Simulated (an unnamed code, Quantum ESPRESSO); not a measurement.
# Fe(100), 5 layers against a metal electrode, part 3 of 9

How does the Fermi level of Fe(100), 5 layers move as charge is added against a counter-electrode?

Quantum ESPRESSO 7.5; plane-wave DFT, PBE, GBRV ultrasoft pseudopotentials; geometry by the unnamed code with PAW datasets.

So far. Step 3 (SCF with pw.x: charge -0.0247 e): Inside the slab this potential holds the local part of the pseudopotentials, which can be repulsive at the nuclei; only its value in the vacuum has a meaning of its own. Step 3 (SCF with pw.x: charge -0.0247 e): Gauss's law asks for a slope of 180.95 q/A = -0.543 eV/Å in the gap; the run gives -0.538.

**4. SCF with pw.x: charge -0.0124 e**

The charge is stepped; where the run before has converged, its density is the start.

Input file q1.in:

```
&control
  prefix = 'q1'
  outdir = './out'
  pseudo_dir = './pseudo'
  calculation = 'scf'
  tprnfor = .true.
/
&system
  ibrav = 0
  nat = 5
  ntyp = 1
  ecutwfc = 40
  ecutrho = 200
  occupations = 'smearing'
  smearing = 'mv'
  degauss = 0.02
  assume_isolated = 'esm'
  esm_bc = 'bc3'
  tot_charge = -0.0124
  nspin = 2
  starting_magnetization(1) = 0.42
/
&electrons
  conv_thr = 1e-08
  mixing_beta = 0.4
  electron_maxstep = 120
  mixing_mode = 'local-TF'
  startingpot = 'file'
/
ATOMIC_SPECIES
  Fe  55.8450  fe_pbe_v1.5.uspp.F.UPF
CELL_PARAMETERS angstrom
  2.87000000000000 0.00000000000000 0.00000000000000
  0.00000000000000 2.87000000000000 0.00000000000000
  0.00000000000000 0.00000000000000 20.74000000000000
ATOMIC_POSITIONS crystal
  Fe  0.000000000000 0.000000000000 -0.015867203850
  Fe  0.500000000000 0.500000000000 0.053322767150
  Fe  0.000000000000 0.000000000000 0.122512738250
  Fe  0.500000000000 0.500000000000 0.191857729732
  Fe  -0.000000000000 0.000000000000 0.256947242423
K_POINTS automatic
  8 8 1 0 0 0
```

On the command line:

```bash
> cp -r out/q0.save out/q1.save
> OMP_NUM_THREADS=1 mpirun -n 4 pw.x -nk 4 -in q1.in > q1.out
```

The log of the run:

```text
[banner, memory and clock lines left out]
Program PWSCF v.7.5 starts
[...]
Message from routine setup:
[...]
number of electrons       =        80.01
     number of Kohn-Sham states=           48
     kinetic-energy cutoff     =      40.0000  Ry
     charge density cutoff     =     200.0000  Ry
[...]
number of k points=    15  Marzari-Vanderbilt smearing, width (Ry)=  0.0200
[...]
Dense  grid:    55129 G-vectors     FFT dimensions: (  25,  25, 180)
[...]
The initial density is read from file :
[...]
negative rho (up, down):  3.064E-04 6.228E-04
     Starting wfcs are   65 randomized atomic wfcs
[...]
negative rho (up, down):  3.166E-04 5.925E-04
[...]
estimated scf accuracy    <       1.35026351 Ry
     total magnetization       =    13.45 Bohr mag/cell
     absolute magnetization    =    14.06 Bohr mag/cell
[...]
negative rho (up, down):  2.245E-04 5.029E-04
[...]
estimated scf accuracy    <       0.41386574 Ry
     total magnetization       =    13.53 Bohr mag/cell
     absolute magnetization    =    14.16 Bohr mag/cell
[...]
negative rho (up, down):  2.093E-04 4.697E-04
[...]
estimated scf accuracy    <       0.03986744 Ry
     total magnetization       =    13.58 Bohr mag/cell
     absolute magnetization    =    14.20 Bohr mag/cell
[...]
negative rho (up, down):  1.568E-04 3.956E-04
[...]
estimated scf accuracy    <       0.00557976 Ry
     total magnetization       =    13.56 Bohr mag/cell
     absolute magnetization    =    14.17 Bohr mag/cell
[...]
negative rho (up, down):  1.237E-04 3.542E-04
[...]
estimated scf accuracy    <       0.01635369 Ry
     total magnetization       =    13.59 Bohr mag/cell
     absolute magnetization    =    14.21 Bohr mag/cell
[...]
negative rho (up, down):  5.761E-05 2.524E-04
[...]
estimated scf accuracy    <       0.00844069 Ry
     total magnetization       =    13.59 Bohr mag/cell
     absolute magnetization    =    14.21 Bohr mag/cell
[...]
negative rho (up, down):  4.718E-05 2.297E-04
[...]
estimated scf accuracy    <       0.00041977 Ry
     total magnetization       =    13.60 Bohr mag/cell
     absolute magnetization    =    14.21 Bohr mag/cell
[...]
negative rho (up, down):  4.761E-05 2.337E-04
[...]
estimated scf accuracy    <       0.00016643 Ry
     total magnetization       =    13.60 Bohr mag/cell
     absolute magnetization    =    14.22 Bohr mag/cell
[...]
negative rho (up, down):  5.159E-05 2.516E-04
[...]
estimated scf accuracy    <       0.00008963 Ry
     total magnetization       =    13.60 Bohr mag/cell
     absolute magnetization    =    14.22 Bohr mag/cell
[...]
negative rho (up, down):  5.453E-05 2.598E-04
[...]
estimated scf accuracy    <       0.00025553 Ry
     total magnetization       =    13.60 Bohr mag/cell
     absolute magnetization    =    14.22 Bohr mag/cell
[...]
negative rho (up, down):  6.826E-05 2.922E-04
[...]
estimated scf accuracy    <       0.00027922 Ry
     total magnetization       =    13.60 Bohr mag/cell
     absolute magnetization    =    14.22 Bohr mag/cell
[...]
negative rho (up, down):  9.240E-05 3.481E-04
[...]
estimated scf accuracy    <       0.00004529 Ry
     total magnetization       =    13.60 Bohr mag/cell
     absolute magnetization    =    14.22 Bohr mag/cell
[...]
negative rho (up, down):  1.656E-04 4.803E-04
[...]
estimated scf accuracy    <       0.00001425 Ry
     total magnetization       =    13.60 Bohr mag/cell
     absolute magnetization    =    14.22 Bohr mag/cell
[...]
negative rho (up, down):  1.908E-04 5.154E-04
[...]
estimated scf accuracy    <       0.00010647 Ry
     total magnetization       =    13.60 Bohr mag/cell
     absolute magnetization    =    14.22 Bohr mag/cell
[...]
negative rho (up, down):  2.575E-04 6.006E-04
[...]
estimated scf accuracy    <       0.00006529 Ry
     total magnetization       =    13.60 Bohr mag/cell
     absolute magnetization    =    14.22 Bohr mag/cell
[...]
negative rho (up, down):  2.906E-04 6.380E-04
[...]
estimated scf accuracy    <       0.00002389 Ry
     total magnetization       =    13.60 Bohr mag/cell
     absolute magnetization    =    14.22 Bohr mag/cell
[...]
negative rho (up, down):  2.944E-04 6.413E-04
[...]
estimated scf accuracy    <       0.00000141 Ry
     total magnetization       =    13.60 Bohr mag/cell
     absolute magnetization    =    14.22 Bohr mag/cell
[...]
negative rho (up, down):  2.936E-04 6.402E-04
[...]
estimated scf accuracy    <       0.00000099 Ry
     total magnetization       =    13.60 Bohr mag/cell
     absolute magnetization    =    14.22 Bohr mag/cell
[...]
negative rho (up, down):  3.053E-04 6.521E-04
[...]
estimated scf accuracy    <       0.00000098 Ry
     total magnetization       =    13.60 Bohr mag/cell
     absolute magnetization    =    14.22 Bohr mag/cell
[...]
negative rho (up, down):  3.070E-04 6.536E-04
[...]
estimated scf accuracy    <       0.00000025 Ry
     total magnetization       =    13.60 Bohr mag/cell
     absolute magnetization    =    14.22 Bohr mag/cell
[...]
negative rho (up, down):  3.070E-04 6.533E-04
[...]
estimated scf accuracy    <       0.00000012 Ry
     total magnetization       =    13.60 Bohr mag/cell
     absolute magnetization    =    14.22 Bohr mag/cell
[...]
negative rho (up, down):  3.209E-04 6.685E-04
[...]
estimated scf accuracy    <       0.00000036 Ry
     total magnetization       =    13.60 Bohr mag/cell
     absolute magnetization    =    14.22 Bohr mag/cell
[...]
negative rho (up, down):  3.141E-04 6.613E-04
[...]
estimated scf accuracy    <       0.00000062 Ry
     total magnetization       =    13.60 Bohr mag/cell
     absolute magnetization    =    14.22 Bohr mag/cell
[...]
negative rho (up, down):  3.142E-04 6.617E-04
[...]
estimated scf accuracy    <       0.00000004 Ry
     total magnetization       =    13.60 Bohr mag/cell
     absolute magnetization    =    14.22 Bohr mag/cell
[...]
negative rho (up, down):  3.186E-04 6.664E-04
[...]
the Fermi energy is    -2.9861 ev
!    total energy              =   -1251.55518104 Ry
     estimated scf accuracy    <          5.1E-09 Ry
     smearing contrib. (-TS)   =       0.00177087 Ry
     internal energy E=F+TS    =   -1251.55695191 Ry
[...]
one-electron contribution =  -69571.84653576 Ry
     hartree contribution      =   34771.41494650 Ry
     xc contribution           =    -146.03797848 Ry
     ewald contribution        =   33694.91261583 Ry
     total magnetization       =    13.60 Bohr mag/cell
     absolute magnetization    =    14.22 Bohr mag/cell
     convergence has been achieved in  25 iterations
     negative rho (up, down):  3.186E-04 6.664E-04
[...]
Total force =     0.025156     Total SCF correction =     0.000657
[...]
```

Hardware: 4 MPI ranks of Intel Xeon Platinum 8259CL at 2.50GHz (Skylake/Cascade Lake), shared host.

Read from the output:

| Property | Result |
| --- | --- |
| Fermi energy | -2.986 eV |
| magnetization | 13.6 μB |
| absolute magnetization | 14.22 μB |
| site moments | 3.000, 2.477, 2.619, 2.420, 2.969 μB |
| vacuum line at the lower end of the cell, over the Fermi level | 3.860 eV |
| slope of the potential above | -0.2695 eV/Å |
| vacuum line at the upper end of the cell, over the Fermi level | 2.986 eV |

The electrode's potential over the Fermi level goes from 2.156 to 2.986 eV, the far face's from 3.867 to 3.860 eV.

**5. Self-consistent run**

q2.in, as its differences from the input of step 4:

```diff
@@ -1,3 +1,3 @@
 &control
-  prefix = 'q1'
+  prefix = 'q2'
   outdir = './out'
@@ -18,3 +18,3 @@
   esm_bc = 'bc3'
-  tot_charge = -0.0124
+  tot_charge = 0.0
   nspin = 2
```

On the command line:

```bash
> cp -r out/q1.save out/q2.save
> OMP_NUM_THREADS=1 mpirun -n 4 pw.x -nk 4 -in q2.in > q2.out
```

The log of the run:

```text
[banner, memory and clock lines left out]
Program PWSCF v.7.5 starts
[...]
Message from routine setup:
[...]
number of electrons       =        80.00
     number of Kohn-Sham states=           48
     kinetic-energy cutoff     =      40.0000  Ry
     charge density cutoff     =     200.0000  Ry
[...]
number of k points=    15  Marzari-Vanderbilt smearing, width (Ry)=  0.0200
[...]
Dense  grid:    55129 G-vectors     FFT dimensions: (  25,  25, 180)
[...]
The initial density is read from file :
[...]
negative rho (up, down):  3.185E-04 6.663E-04
     Starting wfcs are   65 randomized atomic wfcs
[...]
negative rho (up, down):  2.879E-04 5.839E-04
[...]
estimated scf accuracy    <       1.34872117 Ry
     total magnetization       =    13.46 Bohr mag/cell
     absolute magnetization    =    14.06 Bohr mag/cell
[...]
negative rho (up, down):  2.279E-04 5.219E-04
[...]
estimated scf accuracy    <       0.44331545 Ry
     total magnetization       =    13.53 Bohr mag/cell
     absolute magnetization    =    14.16 Bohr mag/cell
[...]
negative rho (up, down):  2.179E-04 4.910E-04
[...]
estimated scf accuracy    <       0.04150530 Ry
     total magnetization       =    13.59 Bohr mag/cell
     absolute magnetization    =    14.21 Bohr mag/cell
[...]
negative rho (up, down):  1.796E-04 4.281E-04
[...]
estimated scf accuracy    <       0.00657651 Ry
     total magnetization       =    13.56 Bohr mag/cell
     absolute magnetization    =    14.18 Bohr mag/cell
[...]
negative rho (up, down):  1.416E-04 3.853E-04
[...]
estimated scf accuracy    <       0.01420662 Ry
     total magnetization       =    13.60 Bohr mag/cell
     absolute magnetization    =    14.21 Bohr mag/cell
[...]
negative rho (up, down):  7.152E-05 2.873E-04
[...]
estimated scf accuracy    <       0.00718819 Ry
     total magnetization       =    13.60 Bohr mag/cell
     absolute magnetization    =    14.22 Bohr mag/cell
[...]
negative rho (up, down):  5.877E-05 2.636E-04
[...]
estimated scf accuracy    <       0.00053344 Ry
     total magnetization       =    13.61 Bohr mag/cell
     absolute magnetization    =    14.22 Bohr mag/cell
[...]
negative rho (up, down):  6.638E-05 2.872E-04
[...]
estimated scf accuracy    <       0.00044272 Ry
     total magnetization       =    13.61 Bohr mag/cell
     absolute magnetization    =    14.22 Bohr mag/cell
[...]
negative rho (up, down):  6.620E-05 2.984E-04
[...]
estimated scf accuracy    <       0.00009598 Ry
     total magnetization       =    13.61 Bohr mag/cell
     absolute magnetization    =    14.23 Bohr mag/cell
[...]
negative rho (up, down):  6.825E-05 3.009E-04
[...]
estimated scf accuracy    <       0.00035943 Ry
     total magnetization       =    13.61 Bohr mag/cell
     absolute magnetization    =    14.22 Bohr mag/cell
[...]
negative rho (up, down):  7.275E-05 3.095E-04
[...]
estimated scf accuracy    <       0.00027809 Ry
     total magnetization       =    13.61 Bohr mag/cell
     absolute magnetization    =    14.23 Bohr mag/cell
[...]
negative rho (up, down):  8.492E-05 3.415E-04
[...]
estimated scf accuracy    <       0.00010683 Ry
     total magnetization       =    13.61 Bohr mag/cell
     absolute magnetization    =    14.22 Bohr mag/cell
[...]
negative rho (up, down):  1.915E-04 5.329E-04
[...]
estimated scf accuracy    <       0.00007192 Ry
     total magnetization       =    13.61 Bohr mag/cell
     absolute magnetization    =    14.23 Bohr mag/cell
[...]
negative rho (up, down):  2.269E-04 5.828E-04
[...]
estimated scf accuracy    <       0.00006657 Ry
     total magnetization       =    13.61 Bohr mag/cell
     absolute magnetization    =    14.23 Bohr mag/cell
[...]
negative rho (up, down):  2.617E-04 6.265E-04
[...]
estimated scf accuracy    <       0.00007173 Ry
     total magnetization       =    13.61 Bohr mag/cell
     absolute magnetization    =    14.23 Bohr mag/cell
[...]
negative rho (up, down):  3.097E-04 6.779E-04
[...]
estimated scf accuracy    <       0.00002580 Ry
     total magnetization       =    13.61 Bohr mag/cell
     absolute magnetization    =    14.23 Bohr mag/cell
[...]
negative rho (up, down):  3.111E-04 6.797E-04
[...]
estimated scf accuracy    <       0.00000075 Ry
     total magnetization       =    13.61 Bohr mag/cell
     absolute magnetization    =    14.23 Bohr mag/cell
[...]
negative rho (up, down):  3.117E-04 6.805E-04
[...]
estimated scf accuracy    <       0.00000214 Ry
     total magnetization       =    13.61 Bohr mag/cell
     absolute magnetization    =    14.23 Bohr mag/cell
[...]
negative rho (up, down):  3.116E-04 6.808E-04
[...]
estimated scf accuracy    <       0.00000233 Ry
     total magnetization       =    13.61 Bohr mag/cell
     absolute magnetization    =    14.23 Bohr mag/cell
[...]
negative rho (up, down):  3.070E-04 6.754E-04
[...]
estimated scf accuracy    <       0.00000183 Ry
     total magnetization       =    13.61 Bohr mag/cell
     absolute magnetization    =    14.23 Bohr mag/cell
[...]
negative rho (up, down):  3.076E-04 6.761E-04
[...]
estimated scf accuracy    <       0.00000174 Ry
     total magnetization       =    13.61 Bohr mag/cell
     absolute magnetization    =    14.23 Bohr mag/cell
[...]
negative rho (up, down):  3.206E-04 6.888E-04
[...]
estimated scf accuracy    <       0.00000151 Ry
     total magnetization       =    13.61 Bohr mag/cell
     absolute magnetization    =    14.23 Bohr mag/cell
[...]
negative rho (up, down):  3.225E-04 6.905E-04
[...]
estimated scf accuracy    <       0.00000305 Ry
     total magnetization       =    13.61 Bohr mag/cell
     absolute magnetization    =    14.23 Bohr mag/cell
[...]
negative rho (up, down):  3.232E-04 6.911E-04
[...]
estimated scf accuracy    <       0.00000262 Ry
     total magnetization       =    13.61 Bohr mag/cell
     absolute magnetization    =    14.23 Bohr mag/cell
[...]
negative rho (up, down):  3.211E-04 6.906E-04
[...]
estimated scf accuracy    <       0.00000254 Ry
     total magnetization       =    13.61 Bohr mag/cell
     absolute magnetization    =    14.23 Bohr mag/cell
[...]
negative rho (up, down):  3.346E-04 7.064E-04
[...]
estimated scf accuracy    <       0.00000032 Ry
     total magnetization       =    13.61 Bohr mag/cell
     absolute magnetization    =    14.23 Bohr mag/cell
[...]
negative rho (up, down):  3.304E-04 7.019E-04
[...]
estimated scf accuracy    <       0.00000037 Ry
     total magnetization       =    13.61 Bohr mag/cell
     absolute magnetization    =    14.23 Bohr mag/cell
[...]
negative rho (up, down):  3.315E-04 7.029E-04
[...]
estimated scf accuracy    <       0.00000003 Ry
     total magnetization       =    13.61 Bohr mag/cell
     absolute magnetization    =    14.23 Bohr mag/cell
[...]
negative rho (up, down):  3.295E-04 7.007E-04
[...]
estimated scf accuracy    <       0.00000004 Ry
     total magnetization       =    13.61 Bohr mag/cell
     absolute magnetization    =    14.23 Bohr mag/cell
[...]
negative rho (up, down):  3.309E-04 7.022E-04
[...]
estimated scf accuracy    <       0.00000002 Ry
     total magnetization       =    13.61 Bohr mag/cell
     absolute magnetization    =    14.23 Bohr mag/cell
[...]
negative rho (up, down):  3.325E-04 7.040E-04
[...]
estimated scf accuracy    <       0.00000002 Ry
     total magnetization       =    13.61 Bohr mag/cell
     absolute magnetization    =    14.23 Bohr mag/cell
[...]
negative rho (up, down):  3.311E-04 7.023E-04
[...]
estimated scf accuracy    <       0.00000003 Ry
     total magnetization       =    13.61 Bohr mag/cell
     absolute magnetization    =    14.23 Bohr mag/cell
[...]
negative rho (up, down):  3.315E-04 7.027E-04
[...]
estimated scf accuracy    <       0.00000003 Ry
     total magnetization       =    13.61 Bohr mag/cell
     absolute magnetization    =    14.23 Bohr mag/cell
[...]
negative rho (up, down):  3.296E-04 7.007E-04
[...]
estimated scf accuracy    <       0.00000003 Ry
     total magnetization       =    13.61 Bohr mag/cell
     absolute magnetization    =    14.23 Bohr mag/cell
[...]
negative rho (up, down):  3.297E-04 7.004E-04
[...]
the Fermi energy is    -3.8694 ev
!    total energy              =   -1251.55097535 Ry
     estimated scf accuracy    <          3.0E-09 Ry
     smearing contrib. (-TS)   =       0.00178958 Ry
     internal energy E=F+TS    =   -1251.55276493 Ry
[...]
one-electron contribution =  -69566.65759162 Ry
     hartree contribution      =   34766.22699109 Ry
     xc contribution           =    -146.03478023 Ry
     ewald contribution        =   33694.91261583 Ry
     total magnetization       =    13.61 Bohr mag/cell
     absolute magnetization    =    14.23 Bohr mag/cell
     convergence has been achieved in  35 iterations
     negative rho (up, down):  3.297E-04 7.004E-04
[...]
Total force =     0.025177     Total SCF correction =     0.000560
[...]
```

Numbers from this step:

| Item | Value |
| --- | --- |
| Fermi energy | -3.869 eV |
| magnetization | 13.61 μB |
| absolute magnetization | 14.23 μB |
| site moments | 3.000, 2.478, 2.619, 2.42, 2.974 μB |
| vacuum line at the lower end of the cell, over the Fermi level | 3.865 eV |
| slope of the potential above | 0.002413 eV/Å |
| vacuum line at the upper end of the cell, over the Fermi level | 3.870 eV |

The run needed 35 iterations to bring the estimated error under 1e-08 Ry. The cell keeps a moment of 13.6 μB.

The electrode's potential over the Fermi level goes from 2.986 to 3.870 eV, the far face's from 3.860 to 3.865 eV.

[end of part 3 of 9]

[Logs are printed without paths, hosts, clocks, repeated set-up lines and the standing remarks that a program may print on its own settings, such as how far it seeks lower states.]

[Hosts, paths, dates, database ids (printed as entryN), source tags and the programs' standing remarks are cut or masked in the printed files.]

[Maps of the electrostatic potential energy from the unnamed code leave out the sawtooth potential of an applied field or a dipole correction, so their vacuum need not be flat; planar profiles and work functions include it.]
